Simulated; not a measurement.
# Interface layers in Al/LiF/Pt, part 6 of 7

What does a monolayer at the interface do to tunnelling in Al/LiF/Pt? The lower electrode is Al fcc(111), the upper one Pt fcc(111); the barrier is LiF rock salt(111) (Li and Li faces). In the first transport cell, after relaxation, the nearest pair of electrode and barrier is Al–Li at 2.71 Å, along the normal, at the lower face and Pt–Li at 2.42 Å, along the normal, at the upper one. Added layers are forced onto the same net, whatever their own spacing. All share a net of side 2.857 Å, which strains the lower electrode by +0.0 %, the upper one by +1.8 % and the barrier by -0.7 %, against typed lattice constants near PBE's. The first steps treat the bulk electrodes alone.

PBE DFT, plane waves, PAW files (the session's first sound run).

So far, transmission at the Fermi level (a spin, zone mean): step 5 (the open system: T(E), inserted clean, atomic planes in the barrier 9) 1.0e-6; step 6 (conductance on a fine mesh, inserted clean, atomic planes in the barrier 9) 9.7e-7.

## (9) Conductance on a fine mesh, inserted 2 monolayer of Co at the left face, gap between the electrodes 17.96 Å

Level of this step: PBE DFT, plane waves, PAW files; ballistic transmission by layer matching between semi-infinite leads.

The conductance of the changed junction, on the mesh and energies of the first conductance run.

Input file input.yaml:

```yaml
crystal:
  lattice:
    - [2.857, 0.0, 0.0]
    - [-1.4285, 2.4742345786, 0.0]
    - [0.0, 0.0, 64.0373199458]
  atoms:
    - { symbol: Al, position: [0.66666667, 0.33333333, 0.109311258] }
    - { symbol: Al, position: [0.0, 0.0, 0.1456568047] }
    - { symbol: Al, position: [0.33333333, 0.66666667, 0.1820023514] }
    - { symbol: Al, position: [0.66666667, 0.33333333, 0.2183478982] }
    - { symbol: Al, position: [0.0, 0.0, 0.2546934449] }
    - { symbol: Al, position: [0.33333333, 0.66666667, 0.2910389917] }
    - { symbol: Al, position: [0.66666667, 0.33333333, 0.3273845384] }
    - { symbol: Al, position: [0.0, 0.0, 0.363714271] }
    - { symbol: Co, position: [0.33333333, 0.66666667, 0.3932120778], spin: 1.7 }
    - { symbol: Co, position: [0.66666667, 0.33333333, 0.4205512556], spin: 1.7 }
    - { symbol: Li, position: [0.66666667, 0.33333333, 0.4594837718] }
    - { symbol: F, position: [0.0, 0.0, 0.477659814] }
    - { symbol: Li, position: [0.33333333, 0.66666667, 0.4961628773] }
    - { symbol: F, position: [0.66666667, 0.33333333, 0.5144638836] }
    - { symbol: Li, position: [0.0, 0.0, 0.5329289679] }
    - { symbol: F, position: [0.33333333, 0.66666667, 0.5512322954] }
    - { symbol: Li, position: [0.66666667, 0.33333333, 0.5696948173] }
    - { symbol: F, position: [0.0, 0.0, 0.5880490701] }
    - { symbol: Li, position: [0.33333333, 0.66666667, 0.6061606353] }
    - { symbol: Pt, position: [0.33333333, 0.66666667, 0.6441832808] }
    - { symbol: Pt, position: [0.66666667, 0.33333333, 0.6799452249] }
    - { symbol: Pt, position: [0.0, 0.0, 0.7150691444] }
    - { symbol: Pt, position: [0.33333333, 0.66666667, 0.7501930639] }
    - { symbol: Pt, position: [0.66666667, 0.33333333, 0.7853169835] }
    - { symbol: Pt, position: [0.0, 0.0, 0.820440903] }
    - { symbol: Pt, position: [0.33333333, 0.66666667, 0.8555648225] }
    - { symbol: Pt, position: [0.66666667, 0.33333333, 0.890688742] }
magnetization:
  spin_polarized: true
kpoints:
  mp_grid: { grid: [12, 12, 1] }
scf:
  occupations: { method: fermi_dirac, width: 0.1 }
  max_iter: 150
hamiltonian:
  xc: pbe
output:
  transmission:
    kmesh: [30, 30]
    e_range: [-0.26, 0.27]
    de: 0.0375
    leads: [[3, 4], [23, 24]]
```

Launch:

```console
> dft run input.yaml --threads 4 --pin off --max-ram 12288MiB --backend cpu --events-out ev --progress --plain --runs-dir out
```

Numbers of over 12 decimals in the logs are rounded to 6 here.

The program printed:

```text
[...]
Crystal: 27 atoms, lattice volume = 452.673 Å³
Basis set: ecut = 420 eV, 8903 PW (Γ)
Bands: 152, of which v1, the nominal top of the filled ones, is band 123 counted from 1 (122 counted from 0)
Symmetry: 6 space group operations
[...]
k-points: 19 of 144 (time reversal used)
[...]
Starting moments: Σ|m| = 3.4 μB on 2 of 27 sites
[...]
SCF iter   1: F=—  HF=-119015.033071 eV  |F-HF|=—  |Δ(HF+E_count)|=         —  Δρ=5.93e-2 (↑5.53e-2 ↓5.93e-2)  dr2=7.10e3  dr2_m=4.14e-1  M=2.449 μB ∫|m|=2.630 μB  β_m=0.30  ethr=3.10e-3  ⟨swp⟩=8.1  Hψ=24826  notcnv=0  defer=61
[...]
SCF iter  17: F=-119004.266994 eV  HF=-119004.266994 eV  |F-HF|=1.16e-9  |Δ(HF+E_count)|=   2.07e-9  Δρ=3.13e-7 (↑2.52e-7 ↓3.13e-7)  dr2=1.94e-9  dr2_m=1.40e-10  M=3.162 μB ∫|m|=3.719 μB  ethr=1.43e-11  ⟨swp⟩=11.7  Hψ=21623  notcnv=0
SCF 1 converged in 17 iterations: F = -119004.266994 eV  dr2 = 1.94e-9
[...]
transmission: 985 of 9828 steps passed
transmission: 1966 of 9828 steps passed
[...]
transmission: 9828 of 9828 steps passed
SCF converged after 17 iterations
Magnetization: 3.1623 μB (124.0812 up, 120.9188 down)
Absolute magnetization: 3.7209 μB (∫|ρ↑−ρ↓|, with the PAW one-centre terms)
[...]
Per-site moments (μB) at R_I (Å): [(0.000109012, 1.176742), (0.000519629, 1.176742), (0.00102992, 1.176742), (1.0164170762195204e-5, 1.176742), (-0.000233644, 1.176742), (-0.00043705, 1.176742), (-0.00241045, 1.176401), (-0.020119, 1.034462), (1.497191, 0.992220), (1.879333, 0.992220), (-0.00776038, 0.832758), (-0.00353536, 0.832758), (-0.000139357, 0.834666), (-8.383667630174233e-5, 0.834666), (-3.4742746912128947e- [...]
Free energy (F): -119004.266994 eV
[...]
Internal energy: -119003.609252 eV  (E = F + TS)
E sigma→0 (E₀):  -119003.938123 eV
Entropy (-TS):   -0.657742 eV (-24.361 meV/atom)
Fermi energy:    9.540171 eV
[...]
--- Band table (eV; the first three rows and the last of 38) ---
  k-point 0 ↑: bands = [... 119 lower, 8.4463, 8.4463, 8.4645, 8.5408, 8.5408, 8.9832, 8.9832, 8.9874, ... 25 higher]
  k-point 1 ↑: bands = [... 119 lower, 8.2569, 8.3674, 8.4548, 8.5635, 8.6547, 8.7555, 8.9983, 9.0396, ... 25 higher]
  k-point 2 ↑: bands = [... 119 lower, 8.3551, 8.3819, 8.4704, 8.6194, 8.9524, 9.0312, 9.1832, 9.4317, ... 25 higher]
  k-point 18 ↓: bands = [... 119 lower, 9.1517, 9.2055, 9.3346, 9.3624, 9.3701, 9.8314, 9.9415, 10.1572, ... 25 higher]
--- Transmission ---
  basis      : 61 plane waves across, 54 finite elements along
  points     : 91, standing for a mesh of 30 x 30
[...]
filled         : 64.9 meV under the level at which it is neutral
    channels       : 1.341111e0 up, 1.341111e0 down
[...]
slowest decay  : 0.0534 /Å at (0.3333, 0.3000)
[...]
filled         : 30.3 meV over the level at which it is neutral
    channels       : 1.936667e0 up, 1.936667e0 down
[...]
slowest decay  : 0.0661 /Å at (0.3333, 0.3000)
  junction   : crystal 0 to crystal 1, 15.84 to 48.47 Å
    transmission   : 5.968303e-7 up, 2.258663e-7 down
[...]
resistance     : 2.0860e3 Ω µm² beyond half of each lead's own
```

Elapsed: 7.2 min, on 4 threads of Arm Neoverse V1, shared host; peak memory 2.8 GiB; 26 min of CPU time.

This step gave:

```yaml
transmission_at_the_fermi_level_spin_up: 5.97e-7
transmission_at_the_fermi_level_spin_down: 2.26e-7
ballistic_conductance_of_the_lower_lead: 1.44e15 S/m²
junction_conductance: 4.79e8 S/m²
error_estimates_by_source_in_the_log_s_order: 0, 1.6, 15.6, 18.4, 9.8 %
resistance_area_product_beyond_the_leads: 2086 Ω um²
```

Each spin. The transmission, zone mean by energy, zero at the Fermi level:

```csv
energy (eV),"transmission, up","transmission, down"
-0.260,4.4e-7,8.9e-8
-0.223,4.7e-7,1.3e-7
-0.185,4.9e-7,5.4e-8
-0.147,5.2e-7,2.2e-7
-0.110,5.5e-7,7.3e-8
-0.072,5.8e-7,2.1e-7
-0.035,5.9e-7,2.8e-7
0.003,6.0e-7,2.3e-7
0.040,6.1e-7,2.4e-7
0.077,6.3e-7,4.4e-7
0.115,6.7e-7,3.2e-7
0.152,7.2e-7,1.4e-7
0.190,7.8e-7,7.4e-7
0.228,8.2e-7,3.6e-7
0.265,8.6e-7,2.3e-7
```

Each spin. Open channels, zone mean against energy, zero at the Fermi level:

```csv
energy (eV),"lower lead, up","upper lead, up","lower lead, down","upper lead, down"
-0.260,1.26,2.12,1.27,2.12
-0.223,1.29,2.16,1.29,2.16
-0.185,1.29,2.19,1.30,2.19
-0.147,1.30,2.19,1.30,2.19
-0.110,1.26,2.11,1.26,2.11
-0.072,1.25,2.05,1.25,2.05
-0.035,1.27,1.96,1.27,1.96
0.003,1.34,1.94,1.34,1.94
0.040,1.34,1.84,1.34,1.84
0.077,1.33,1.64,1.34,1.64
0.115,1.34,1.54,1.34,1.54
0.152,1.39,1.35,1.37,1.35
0.190,1.39,1.25,1.39,1.25
0.228,1.37,1.20,1.38,1.20
0.265,1.41,1.13,1.41,1.13
```

Transmission over k1 and k2. At 0.0025 eV from the Fermi level, spin up; zeros and values more than six decades under the largest are shown at that floor.

log10 of the mean of each cell; the least values stand at a floor. Values, 12 rows by 16 columns:
```
 -7.0  -6.6  -6.9  -7.5  -8.5  -8.2  -7.3  -6.7  -6.6  -7.5  -7.9  -9.1 -10.0  -9.3  -8.2  -7.8
 -7.5  -6.7  -6.6  -6.9  -7.4  -7.9  -7.3  -6.7  -6.5  -6.9  -7.7  -9.2 -11.1 -11.1 -10.8  -8.4
 -8.6  -7.7  -7.1  -6.9  -6.8  -6.9  -7.0  -6.7  -6.8  -7.0  -7.7  -8.7  -9.7 -10.7 -11.1  -9.9
 -8.6  -8.5  -7.8  -7.2  -6.5  -6.1  -5.9  -5.9  -6.2  -6.8  -7.6  -8.2  -8.6  -8.7  -8.9  -8.8
 -7.4  -7.2  -7.2  -7.2  -6.5  -5.7  -5.2  -5.2  -5.3  -5.7  -6.5  -7.1  -7.2  -7.2  -7.4  -7.7
 -7.0  -6.5  -6.6  -6.8  -6.5  -5.7  -5.2  -5.2  -5.2  -5.2  -5.6  -6.4  -6.8  -6.7  -6.5  -6.8
 -7.0  -7.0  -6.7  -6.9  -6.9  -6.3  -5.6  -5.2  -5.2  -5.1  -5.3  -6.0  -6.7  -6.9  -6.7  -6.9
 -7.9  -7.9  -7.6  -7.6  -7.6  -7.4  -6.6  -5.8  -5.4  -5.3  -5.5  -6.0  -6.9  -7.5  -7.5  -7.6
 -9.2 -10.4 -10.0  -9.3  -9.1  -8.1  -7.3  -6.8  -6.4  -6.3  -6.3  -6.5  -6.8  -7.2  -7.8  -9.0
 -9.2 -10.5 -11.1 -11.0  -9.5  -8.2  -7.3  -6.8  -6.8  -7.0  -7.4  -7.2  -6.9  -6.8  -6.9  -7.8
 -7.7  -8.6 -10.5 -11.1 -11.0  -8.4  -7.4  -6.7  -6.5  -6.9  -7.6  -8.1  -7.4  -6.8  -6.5  -6.8
 -7.1  -7.6  -8.2  -9.3  -9.4  -8.4  -7.6  -7.0  -6.8  -7.2  -7.7  -8.8  -8.7  -7.7  -7.1  -6.9
```
Columns: k1 (b1) from -0.5 to 0.467; rows upwards: k2 (b2) from -0.5 to 0.467.

Transmission over k1 and k2. At 0.0025 eV from the Fermi level, spin dn; zeros and values more than six decades under the largest are shown at that floor.

log10 of the mean of each cell; the least values stand at a floor. Values, 12 rows by 16 columns:
```
 -6.7  -6.6  -7.1  -7.2  -7.7  -7.6  -7.3  -6.7  -6.5  -7.4  -8.4  -9.8 -10.8 -10.0  -8.8  -8.1
 -7.9  -6.9  -6.9  -7.1  -7.3  -7.0  -6.9  -7.0  -7.1  -6.8  -8.3  -9.6 -10.8 -10.8 -10.8  -9.1
 -9.0  -7.2  -7.4  -7.3  -6.9  -6.9  -7.0  -6.8  -7.3  -7.1  -7.4  -8.0 -10.2 -10.8 -10.8 -10.7
 -8.9  -7.6  -7.2  -6.8  -6.8  -7.2  -7.2  -7.2  -7.4  -6.7  -6.9  -8.1  -7.7  -9.0  -9.7  -9.5
 -7.8  -7.0  -7.0  -6.9  -7.0  -7.4  -7.0  -5.7  -6.5  -7.3  -7.2  -6.7  -7.3  -7.0  -7.8  -8.0
 -6.7  -6.6  -7.1  -7.1  -7.0  -7.6  -6.2  -5.1  -5.3  -5.9  -7.3  -7.0  -7.3  -7.0  -6.9  -6.5
 -6.7  -6.9  -6.9  -7.0  -7.0  -6.8  -7.3  -5.4  -5.3  -5.3  -7.3  -7.1  -6.8  -7.2  -6.7  -6.9
 -8.3  -8.4  -8.3  -7.3  -7.2  -7.1  -7.3  -7.1  -7.3  -7.3  -7.7  -7.1  -7.2  -6.9  -7.4  -7.6
 -9.9 -10.8 -10.6  -9.7  -8.1  -7.4  -6.8  -6.9  -7.3  -6.8  -7.0  -7.0  -6.8  -6.8  -8.0  -7.8
 -9.4 -10.8 -10.8 -10.8 -10.0  -7.9  -7.1  -6.9  -7.4  -6.9  -6.9  -6.7  -7.3  -7.5  -6.7  -7.8
 -8.1  -9.1 -10.8 -10.8 -10.8  -9.1  -7.9  -7.0  -6.8  -6.7  -7.5  -8.1  -7.3  -6.7  -7.0  -6.9
 -6.7  -7.6  -8.7  -9.7 -10.1  -9.0  -8.0  -6.6  -6.6  -7.3  -7.9  -8.1  -8.0  -8.1  -7.3  -6.5
```
Columns: k1 (b1) from -0.5 to 0.467; rows upwards: k2 (b2) from -0.5 to 0.467.

G = 4.8e8 S/m² (1/G = 2086 Ω µm²), 0.44 times the clean junction. The largest error estimate is 18 %, from the leads' potential steps. In the worse lead the potential repeats within 14 meV, which the program lets pass, though it still puts 18 % of error on the junction's conductance through them.

## (10) Relaxation, 18 atoms, spin none, inserted 1 monolayer of Pd at the left face

This step: PBE DFT, plane waves, PAW files.

System of this step: Al/1 monolayer of Pd/LiF/Pt. The cell holds 18 atoms: 4 Al, 1 Pd, 5 Li, 4 F and 4 Pt. Its edges and angles: a = 2.857 Å, b = 2.857 Å, c = 46.719 Å, α = 90.0°, β = 90.0°, γ = 120.0°. Vacuum lies along c.

The new interface needs a relaxation of its own, since bond lengths at the faces set the dipole and the overlap. A short slab in vacuum serves: only the barrier and the layers next to it are taken over, and later cells can add or drop layers in the barrier's middle. The dipole correction removes the field that unlike faces would set up across the vacuum.

Input file input.yaml:

```yaml
crystal:
  lattice:
    - [2.857, 0.0, 0.0]
    - [-1.4285, 2.4742345786, 0.0]
    - [0.0, 0.0, 46.7190168385]
  atoms:
    - { symbol: Al, position: [0.0, 0.0, 0.1712364802] }
    - { symbol: Al, position: [0.33333333, 0.66666667, 0.2211589806] }
    - { symbol: Al, position: [0.66666667, 0.33333333, 0.271081481] }
    - { symbol: Al, position: [0.0, 0.0, 0.3210039813] }
    - { symbol: Pd, position: [0.33333333, 0.66666667, 0.3653981104] }
    - { symbol: Li, position: [0.33333333, 0.66666667, 0.4236185137] }
    - { symbol: F, position: [0.66666667, 0.33333333, 0.448894891] }
    - { symbol: Li, position: [0.0, 0.0, 0.4741712684] }
    - { symbol: F, position: [0.33333333, 0.66666667, 0.4994476458] }
    - { symbol: Li, position: [0.66666667, 0.33333333, 0.5247240232] }
    - { symbol: F, position: [0.0, 0.0, 0.5500004005] }
    - { symbol: Li, position: [0.33333333, 0.66666667, 0.5752767779] }
    - { symbol: F, position: [0.66666667, 0.33333333, 0.6005531553] }
    - { symbol: Li, position: [0.0, 0.0, 0.6258295327] }
    - { symbol: Pt, position: [0.0, 0.0, 0.6834077991] }
    - { symbol: Pt, position: [0.33333333, 0.66666667, 0.731859706] }
    - { symbol: Pt, position: [0.66666667, 0.33333333, 0.7803116129] }
    - { symbol: Pt, position: [0.0, 0.0, 0.8287635198] }
kpoints:
  mp_grid: { grid: [12, 12, 1] }
scf:
  occupations: { method: fermi_dirac, width: 0.1 }
  max_iter: 150
hamiltonian:
  xc: pbe
efield:
  axis: 3
  dipole_correction: true
relax:
  f_tol: 0.04
  max_steps: 60
output:
  forces: true
```

The program printed:

```text
[...]
Crystal: 18 atoms, lattice volume = 330.252 Å³
Basis set: ecut = 420 eV, 6469 PW (Γ), exchange–correlation on 40×40×640 points (8 copies of the dense FFT grid, shifted against one another)
Bands: 91, of which v1, the nominal top of the filled ones, is band 73 counted from 1 (72 counted from 0)
Symmetry: 6 space group operations
[...]
- { symbol: Li, position: [0.333333, 0.666667, 0.574242] }
    - { symbol: F, position: [0.666667, 0.333333, 0.599337] }
    - { symbol: Li, position: [-3.826166682729536e-17, -1.439177995267405e-17, 0.624250] }
[...]
- { symbol: Pt, position: [0.333333, 0.666667, 0.725324] }
    - { symbol: Pt, position: [0.666667, 0.333333, 0.773232] }
[...]
[key lines of the parts left out:]
SCF converged after 9 iterations
Free energy (F): -63484.207430 eV
Fermi energy:    6.745366 eV
Dipole field:    D = -0.032301 V/Å  (p = -0.058952 e·Å, saw-weighted, corrected)
Work function:   Φ+ = 5.6058 eV   Φ− = 4.0966 eV
```

Run time: 69 s. Hardware: 4 threads; peak memory 1.2 GiB; 4.5 min of CPU time.

Step by step:

```csv
step,energy less that of the first step (eV),largest force component (eV/Å)
1,0.0000,0.7066
2,-0.1422,0.4613
3,-0.1985,0.1594
4,-0.2117,0.0582
5,-0.2130,0.0118
```

Forces are held to the 6 operations that the run works with; a distortion that breaks them can't arise in this run.

The atoms that moved most (Å):

```csv
atom,dx,dy,dz,length
Al2,0.000,0.000,0.395,0.395
Al3,0.000,0.000,0.375,0.375
Al1,0.000,0.000,0.375,0.375
Al4,0.000,0.000,0.351,0.351
Pt18,0.000,0.000,-0.337,0.337
Pt15,0.000,0.000,-0.331,0.331
Pt17,0.000,0.000,-0.331,0.331
Pt16,0.000,0.000,-0.305,0.305
```

The largest force component on a free atom ends at 0.012 eV/Å. At one or more of this run's solves the program warned of density in the dipole ramp over its bound, where dipole, forces and levels can be off.

## (11) Transmission over a wide range of energy, inserted 1 monolayer of Pd at the left face, gap between the electrodes 16.25 Å

This step: PBE DFT, plane waves, PAW files; ballistic transmission by layer matching between semi-infinite leads.

System of this step: Al/1 monolayer of Pd/LiF/Pt. The cell holds 26 atoms: 8 Al, 1 Pd, 5 Li, 4 F and 8 Pt. Cell: a = 2.857 Å, b = 2.857 Å, c = 62.307 Å, α = 90.0°, β = 90.0°, γ = 120.0°. Regions: left electrode, 8 atoms (8 Al); barrier, 10 atoms (1 Pd, 5 Li and 4 F); right electrode, 8 atoms (8 Pt). Vacuum lies along c.

A wide window again for the changed junction, to set beside the clean one.

Input file input.yaml:

```yaml
crystal:
  lattice:
    - [2.857, 0.0, 0.0]
    - [-1.4285, 2.4742345786, 0.0]
    - [0.0, 0.0, 62.3073011427]
  atoms:
    - { symbol: Al, position: [0.66666667, 0.33333333, 0.1123463843] }
    - { symbol: Al, position: [0.0, 0.0, 0.1497010982] }
    - { symbol: Al, position: [0.33333333, 0.66666667, 0.187055812] }
    - { symbol: Al, position: [0.66666667, 0.33333333, 0.2244105259] }
    - { symbol: Al, position: [0.0, 0.0, 0.2617652397] }
    - { symbol: Al, position: [0.33333333, 0.66666667, 0.2991199536] }
    - { symbol: Al, position: [0.66666667, 0.33333333, 0.3364746674] }
    - { symbol: Al, position: [0.0, 0.0, 0.3735321939] }
    - { symbol: Pd, position: [0.33333333, 0.66666667, 0.4046884292] }
    - { symbol: Li, position: [0.33333333, 0.66666667, 0.4445856057] }
    - { symbol: F, position: [0.66666667, 0.33333333, 0.463133406] }
    - { symbol: Li, position: [0.0, 0.0, 0.4822064789] }
    - { symbol: F, position: [0.33333333, 0.66666667, 0.5009566908] }
    - { symbol: Li, position: [0.66666667, 0.33333333, 0.5199853072] }
    - { symbol: F, position: [0.0, 0.0, 0.5387425195] }
    - { symbol: Li, position: [0.33333333, 0.66666667, 0.5577748573] }
    - { symbol: F, position: [0.66666667, 0.33333333, 0.5765915996] }
    - { symbol: Li, position: [0.0, 0.0, 0.595272259] }
    - { symbol: Pt, position: [0.0, 0.0, 0.6343106858] }
    - { symbol: Pt, position: [0.33333333, 0.66666667, 0.6710586134] }
    - { symbol: Pt, position: [0.66666667, 0.33333333, 0.7071577804] }
    - { symbol: Pt, position: [0.0, 0.0, 0.7432569475] }
    - { symbol: Pt, position: [0.33333333, 0.66666667, 0.7793561145] }
    - { symbol: Pt, position: [0.66666667, 0.33333333, 0.8154552816] }
    - { symbol: Pt, position: [0.0, 0.0, 0.8515544486] }
    - { symbol: Pt, position: [0.33333333, 0.66666667, 0.8876536157] }
kpoints:
  mp_grid: { grid: [12, 12, 1] }
scf:
  occupations: { method: fermi_dirac, width: 0.1 }
  max_iter: 150
hamiltonian:
  xc: pbe
output:
  transmission:
    kmesh: [18, 18]
    e_range: [-3, 3]
    de: 0.1
    leads: [[3, 4], [22, 23]]
  dos: { projected: true, e_range: [-6, 5], de: 0.05 }
  write_potential: true
  write_density: true
  volumetric_format: npy
```

The program printed:

```text
[...]
Crystal: 26 atoms, lattice volume = 440.443 Å³
Basis set: ecut = 420 eV, 8657 PW (Γ)
Bands: 141, of which v1, the nominal top of the filled ones, is band 115 counted from 1 (114 counted from 0)
Symmetry: 6 space group operations
[...]
k-points: 19 of 144 (time reversal used)
[...]
--- Transmission ---
  basis      : 61 plane waves across, 54 finite elements along
  points     : 37, standing for a mesh of 18 x 18
[...]
channels       : 1.336420e0 a spin
[...]
slowest decay  : 0.1030 /Å at (0.3333, 0.3333)
[...]
channels       : 1.953704e0 a spin
[...]
slowest decay  : 0.1806 /Å at (0.3333, 0.3333)
  junction   : crystal 0 to crystal 1, 14.45 to 46.74 Å
    transmission   : 5.085487e-7 a spin
[...]
[key lines of the parts left out:]
SCF converged after 11 iterations
Free energy (F): -115726.420778 eV
Fermi energy:    9.618075 eV
```

It took 2.2 min on 4 threads; peak memory 2.3 GiB; 8.6 min of CPU time.

One spin. Table of transmission, zone mean by energy, zero at the Fermi level:

energy (eV), log10 transmission, zone mean and a bar from the least value:
```
    -3.00       -5.8 #######
    -2.80       -6.0 #######
    -2.70       -6.2 #####
    -2.50       -6.5 ###
    -2.40       -6.7 ##
    -2.20       -6.6 ###
    -2.00       -6.8 #
    -1.90       -7.0 
    -1.70       -6.5 ###
    -1.50       -6.4 ####
    -1.40       -6.5 ####
    -1.20       -6.4 ####
    -1.10       -6.5 ###
    -0.90       -6.5 ###
    -0.70       -6.5 ###
    -0.60       -6.4 ####
    -0.40       -6.5 ###
    -0.20       -6.4 ####
    -0.10       -6.4 ####
     0.00       -6.3 #####
     0.10       -6.4 ####
     0.20       -6.3 #####
     0.40       -6.1 ######
     0.60       -5.9 #######
     0.70       -5.9 #######
     0.90       -5.7 #########
     1.10       -5.6 #########
     1.20       -5.5 ##########
     1.40       -5.2 ###########
     1.50       -5.1 ############
     1.70       -4.9 ##############
     1.90       -4.7 ###############
     2.00       -4.6 ################
     2.20       -4.3 #################
     2.40       -3.9 ####################
     2.50       -3.7 #####################
     2.70       -3.1 #########################
     2.80       -2.8 ###########################
     2.90       -2.3 ##############################
     3.00       -2.4 #############################
```

At the Fermi level the transmission is 5.1e-7, as a zone mean for one spin on this coarse mesh. In the worse lead the potential repeats within 18 meV, which the program lets pass.

(Continued in part 7 of 7.)

[Logs are printed without paths, hosts, clocks, repeated set-up lines and the standing remarks that a program may print on its own settings, such as how far it seeks lower states.]

[Hosts, paths, dates, database ids (printed as entryN), source tags and the programs' standing remarks are cut or masked in the printed files.]
